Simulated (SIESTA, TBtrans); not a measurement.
# Green-function transport: 4 layers of Ni in Cu(100), on the host's in-plane sites (relaxed at zero bias, lead layers held), part 3 of 3

Which level of theory is enough for the transmission of 4 layers of Ni in Cu(100), on the host's in-plane sites (relaxed at zero bias, lead layers held)? The current runs along the third cell vector; the first and last atoms are layers of the leads.

SIESTA 5.4.2 and TBtrans 5.4.2; PBE, numerical atomic orbitals (DZP), PseudoDojo norm-conserving files converted to PSML; other levels are named step by step (the session's first sound run).

So far, conductance (G₀): step 5 (T(E) at 0 V, case PBE, DZP, periodic) 0.670.

In doubt: a PseudoDojo file used here is known to give poor structures and forces (steps 6, 7), which bears on pressures, cells, forces and phonons.

### Step 6. The junction at zero bias, case basis SZP

This step: PBE, numerical atomic orbitals (SZP), PseudoDojo norm-conserving files converted to PSML; periodic run of the junction (SIESTA 5.4.2).

Changed here: basis SZP. A smaller basis is cheaper as a rule and a larger one more complete; the conductance shows what that is worth. The electrode was run again at this level first.

Input file DEV.fdf:

```
SystemLabel DEV
NumberOfAtoms 16
NumberOfSpecies 2
%block ChemicalSpeciesLabel
  1 29 Cu
  2 28 Ni
%endblock ChemicalSpeciesLabel
LatticeConstant 1.0 Ang
%block LatticeVectors
  2.573869 0.000000 0.000000
  0.000000 2.573869 0.000000
  0.000000 0.000000 28.423475
%endblock LatticeVectors
AtomicCoordinatesFormat Ang
%block AtomicCoordinatesAndAtomicSpecies
  0.000000 0.000000 0.910000 1
  1.286934 1.286934 2.730000 1
  0.000000 0.000000 4.550000 1
  1.286934 1.286934 6.370000 1
  0.000000 0.000000 8.191776 1
  1.286938 1.286938 9.978561 1
  0.000000 0.000000 11.738259 2
  1.286934 1.286934 13.383621 2
  -0.000000 -0.000000 15.040296 2
  1.286935 1.286935 16.685388 2
  -0.000000 -0.000000 18.444790 1
  1.286935 1.286935 20.231615 1
  0.000000 0.000000 22.053475 1
  1.286934 1.286934 23.873475 1
  0.000000 0.000000 25.693475 1
  1.286934 1.286934 27.513475 1
%endblock AtomicCoordinatesAndAtomicSpecies
%block DM.InitSpin
  7 0.70
  8 0.70
  9 0.70
  10 0.70
%endblock DM.InitSpin
XC.Functional GGA
XC.Authors PBE
PAO.BasisSize SZP
PAO.EnergyShift 0.01 Ry
PAO.SplitNorm 0.15
Mesh.Cutoff 300 Ry
ElectronicTemperature 300 K
Spin polarized
MaxSCFIterations 200
SCF.MustConverge true
SCF.DM.Tolerance 0.0001
SCF.H.Tolerance 0.001 eV
SCF.Mixer.Method Pulay
SCF.Mixer.Weight 0.05
SCF.Mixer.History 10
WriteMullikenPop 1
%block kgrid.MonkhorstPack
  10 0 0 0.0
  0 10 0 0.0
  0 0 2 0.0
%endblock kgrid.MonkhorstPack
%block TS.Elecs
  Left
  Right
%endblock TS.Elecs
%block TS.Elec.Left
  HS ELEC.TSHS
  DM-init bulk
  chemical-potential Left
  semi-inf-direction -A3
  electrode-position 1
  bulk true
  Eta 0.0001 eV
  Out-of-core true
  tbt.Out-of-core false
%endblock TS.Elec.Left
%block TS.Elec.Right
  HS ELEC.TSHS
  DM-init bulk
  chemical-potential Right
  semi-inf-direction +A3
  electrode-position end -1
  bulk true
  Eta 0.0001 eV
  Out-of-core true
  tbt.Out-of-core false
%endblock TS.Elec.Right
%block TS.ChemPots
  Left
  Right
%endblock TS.ChemPots
%block TS.ChemPot.Left
  mu V/2
  contour.eq
    begin
      C-Left
      T-Left
    end
%endblock TS.ChemPot.Left
%block TS.Contour.C-Left
  part circle
  from -130.0 eV + V/2 to -10 kT + V/2
  points 40
  method g-legendre
%endblock TS.Contour.C-Left
%block TS.Contour.T-Left
  part tail
  from prev to inf
  points 10
  method g-fermi
%endblock TS.Contour.T-Left
%block TS.ChemPot.Right
  mu -V/2
  contour.eq
    begin
      C-Right
      T-Right
    end
%endblock TS.ChemPot.Right
%block TS.Contour.C-Right
  part circle
  from -130.0 eV - V/2 to -10 kT - V/2
  points 40
  method g-legendre
%endblock TS.Contour.C-Right
%block TS.Contour.T-Right
  part tail
  from prev to inf
  points 10
  method g-fermi
%endblock TS.Contour.T-Right
TS.Elecs.Neglect.Principal true
TS.Contours.Eq.Pole 2.5 eV
%block TS.Contours.nEq
  neq
%endblock TS.Contours.nEq
%block TS.Contour.nEq.neq
  part line
  from -|V|/2 - 5 kT to |V|/2 + 5 kT
  delta 0.02 eV
  method mid-rule
%endblock TS.Contour.nEq.neq
Diag.ParallelOverK true
SaveElectrostaticPotential true
DM.UseSaveDM true
SolutionMethod diagon
TS.HS.Save true
```

Launch:

```
> OMP_NUM_THREADS=1 mpirun -n 4 siesta DEV.fdf > szp.scf0.out
```

Log:

```text
[...]
initatomlists: Number of atoms, orbitals, and projectors:     16   208   288
siesta: k-grid: Number of k-points = 116
Attempting to read DM from file... Failed...
InitMesh: MESH = 30 x 30 x 300 = 270000
[...]
iscf     Eharris(eV)        E_KS(eV)     FreeEng(eV)     dDmax    Ef(eV) dHmax(eV)
[...]
scf:   36   -80151.964410   -80151.964401   -80151.986208  0.000161 -1.598009  0.002002
   scf:   37   -80151.964406   -80151.964403   -80151.986208  0.000039 -1.598046  0.001053
   scf:   38   -80151.964410   -80151.964407   -80151.986208  0.000070 -1.598041  0.001028
   scf:   39   -80151.964403   -80151.964405   -80151.986208  0.000029 -1.597979  0.000817
[...]
SCF Convergence by DM+H criterion
max |DM_out - DM_in|         :     0.0000288705
max |H_out - H_in|      (eV) :     0.0008172550
SCF cycle converged after 39 iterations
siesta:         Total =  -80151.964405
siesta:         Fermi =      -1.597979
Job completed
```

The job ended after 1.9 min (4 MPI ranks of Intel Xeon Platinum 8488C (Sapphire Rapids), shared host; peak memory 0.87 GiB).

This step gave:

- free energy: -80151.9862 eV
- Fermi energy: -1.598 eV
- orbitals: 208

Mulliken moment by atom:

```csv
atom,Mulliken moment (μB)
Cu1,0.000
Cu2,-0.001
Cu3,-0.001
Cu4,-0.005
Cu5,-0.004
Cu6,-0.034
Ni7,0.533
Ni8,0.699
Ni9,0.699
Ni10,0.533
Cu11,-0.034
Cu12,-0.004
Cu13,-0.005
Cu14,-0.001
Cu15,-0.001
Cu16,0.000
```

The largest force on an atom between the electrode layers is 0.39 eV/Å.

### Step 7. Transmission at zero bias, case basis SZP

This step: PBE, numerical atomic orbitals (SZP), PseudoDojo norm-conserving files converted to PSML; Hamiltonian of the periodic cell between leads' self-energies (TBtrans 5.4.2).

Input file TBT.fdf:

```
TS.Voltage 0 eV
TBT.HS DEV.TSHS
%block TBT.k
  20 0 0 0.0
  0 20 0 0.0
  0 0 1 0.0
%endblock TBT.k
%block TBT.Contour.line
  from -1.02 eV to 1.02 eV
  delta 0.04 eV
  method mid-rule
%endblock TBT.Contour.line
TBT.T.Bulk true
TBT.DOS.Gf true
TBT.T.Eig 0
TBT.Elecs.Eta 0.0001 eV
%include DEV.fdf
```

Launch:

```
> OMP_NUM_THREADS=1 mpirun -n 4 tbtrans TBT.fdf > szp.tbt0.out
```

Log:

```text
[set-up: chosen lines alone; mixer, timer, moment and ruler lines and repeats of a warning are left out throughout]
                           *  WELCOME TO TBtrans  *
reinit: Reading from file TBT.fdf
reinit: System Label: DEV
tbt: Number of transport k-points = 202
tbt: Electronic temperature (reference)             =  300.0000 K
tbt: No applied bias
tbt:           >> Electrodes <<
tbt: >> Left
tbt:   Chemical shift                               =    0.000000 eV
tbt:   Electronic temperature                       =  300.000000 K
[...]
Left principal cell is perfect!
 Right principal cell is perfect!
Region (8): [A]-device
  [ 5 -- 12 ]
  [ 1 -- 4 ]
  [ 5 -- 8 ]
  [ 13 -- 16 ]
  [ 9 -- 12 ]
Region (3): [TRI] device region
tbt: [memory] sum of electrode and sparse: 3.561 MB
tbt: Estimated file size of DEV.TBT_UP.nc: 8.302 MB
[...]
Currents (ensure entire Fermi function window):
Left -> Right, V [V] / I [A]:  0.00000     V /  0.00000     A
Left -> Right, V [V] / P [W]:  0.00000     V /  0.00000     W
[...]
tbt: Estimated file size of DEV.TBT_DN.nc: 8.302 MB
[...]
Currents (ensure entire Fermi function window):
Left -> Right, V [V] / I [A]:  0.00000     V /  0.00000     A
Left -> Right, V [V] / P [W]:  0.00000     V /  0.00000     W
```

Wall time 2.2 min (4 MPI ranks); peak memory 0.28 GiB.

Numbers from this step:

```
transmission of spin up   : 0.7941
transmission of spin down : 0.5438
open channels, spin up    : 0.9121
open channels, spin down  : 0.9121
conductance               : 0.6794 G₀
conductance per area      : 7.95e14 S/m²
```

Each spin. Transmission against energy, zero at the Fermi level:

```csv
energy (eV),up,down
-1.000,0.346,0.262
-0.920,0.373,0.226
-0.880,0.393,0.243
-0.800,0.432,0.314
-0.720,0.576,0.305
-0.640,0.619,0.268
-0.600,0.559,0.289
-0.520,0.568,0.293
-0.440,0.654,0.278
-0.360,0.725,0.350
-0.320,0.737,0.372
-0.240,0.744,0.454
-0.160,0.751,0.457
-0.120,0.758,0.493
-0.040,0.775,0.594
0.000,0.794,0.544
0.040,0.816,0.561
0.120,0.851,0.568
0.160,0.858,0.573
0.240,0.865,0.542
0.320,0.867,0.717
0.360,0.872,0.735
0.440,0.880,0.751
0.520,0.882,0.775
0.600,0.884,0.800
0.640,0.880,0.806
0.720,0.870,0.832
0.800,0.863,0.824
0.880,0.876,0.828
0.920,0.898,0.829
1.000,0.913,0.837
```

The conductance is 0.679 G0, 1.4 % over that of the case PBE, DZP, periodic. Per area that is a resistance of 0.00126 Ω µm².

### Step 8. The ladder of levels

This step: transmission of one junction over levels of basis, functional and code, with cost (SIESTA post-processed).

The levels are set side by side. They share one geometry, unless a row names other leads, so they differ by the settings that each row names.

Times from shared hosts. Ladder, by row:

```csv
level,program,"T at E_F, sum over listed spins",conductance (G0),r.m.s. of T(E) from the first row,"core-minutes, all zero-bias steps"
"PBE, DZP, periodic",TBtrans,1.314,0.6701,0,34.52
basis SZP,TBtrans,1.338,0.6794,0.04963,17.78
```

1e-10 stands for smaller values and for energies where a level's lead has no channel. The transmission by energy, zero at the Fermi level:

| energy (eV) | PBE, DZP, periodic | basis SZP |
| --- | --- | --- |
| -1.000 | 0.692 | 0.608 |
| -0.920 | 0.673 | 0.599 |
| -0.800 | 0.785 | 0.747 |
| -0.720 | 0.956 | 0.881 |
| -0.600 | 0.910 | 0.848 |
| -0.520 | 0.997 | 0.861 |
| -0.440 | 1.04 | 0.932 |
| -0.320 | 1.17 | 1.11 |
| -0.240 | 1.20 | 1.20 |
| -0.160 | 1.27 | 1.21 |
| -0.040 | 1.37 | 1.37 |
| 0.000 | 1.31 | 1.34 |
| 0.040 | 1.33 | 1.38 |
| 0.160 | 1.43 | 1.43 |
| 0.240 | 1.38 | 1.41 |
| 0.320 | 1.57 | 1.58 |
| 0.440 | 1.63 | 1.63 |
| 0.520 | 1.65 | 1.66 |
| 0.600 | 1.68 | 1.68 |
| 0.720 | 1.67 | 1.70 |
| 0.800 | 1.66 | 1.69 |
| 0.920 | 1.71 | 1.73 |
| 1.000 | 1.72 | 1.75 |

### Step 9. What came out

```yaml
conductance_pbe_dzp_periodic: 0.670 G₀
conductance_basis_szp: 0.679 G₀
largest_force_component_left_on_a_free_atom_in_the_relaxation_shown_at_its_settings: 0.0762 eV/Å
```

In words: The conductance is 0.670 G0 by PBE, DZP, periodic and spans 0.670 (PBE, DZP, periodic) to 0.679 G0 (basis SZP) over the 2 levels of the ladder counted here; side tests aren't counted. So the choice hardly matters here. In the case PBE, DZP, periodic the junction passes 75 % of what the lead's channels allow. Its spin polarisation (up − down)/(up + down) at the Fermi level is 17 %, and it runs from 11 to 18 % within 0.08 eV. Among rungs that give a conductance the cost spans 18 to 35 core-minutes on shared hosts, where costs within about 30 % count as alike and the number of cycles enters too; among the ladder's rungs the cheapest within 10 % of the conductance by PBE, DZP, periodic is basis SZP, a match at the Fermi level that need not hold over the whole curve. The transverse mesh and the energy step were not refined, so the conductance is not shown to be converged. The film keeps the host's in-plane lattice and layer stacking, a strained phase that need not be stable. Of the session's 8 records, 1 is not shown: repeated electrode runs and relaxations, cycles of the same form as earlier ones, some side tests of settings, or summaries that rest on unsound runs.

[Logs are printed without paths, hosts, clocks, repeated set-up lines and the standing remarks that a program may print on its own settings, such as how far it seeks lower states.]

[Hosts, paths, dates, database ids (printed as entryN), source tags and the programs' standing remarks are cut or masked in the printed files.]

[The hand estimate by Mott's formula is printed only where it lies within 25 % of the full integral.]
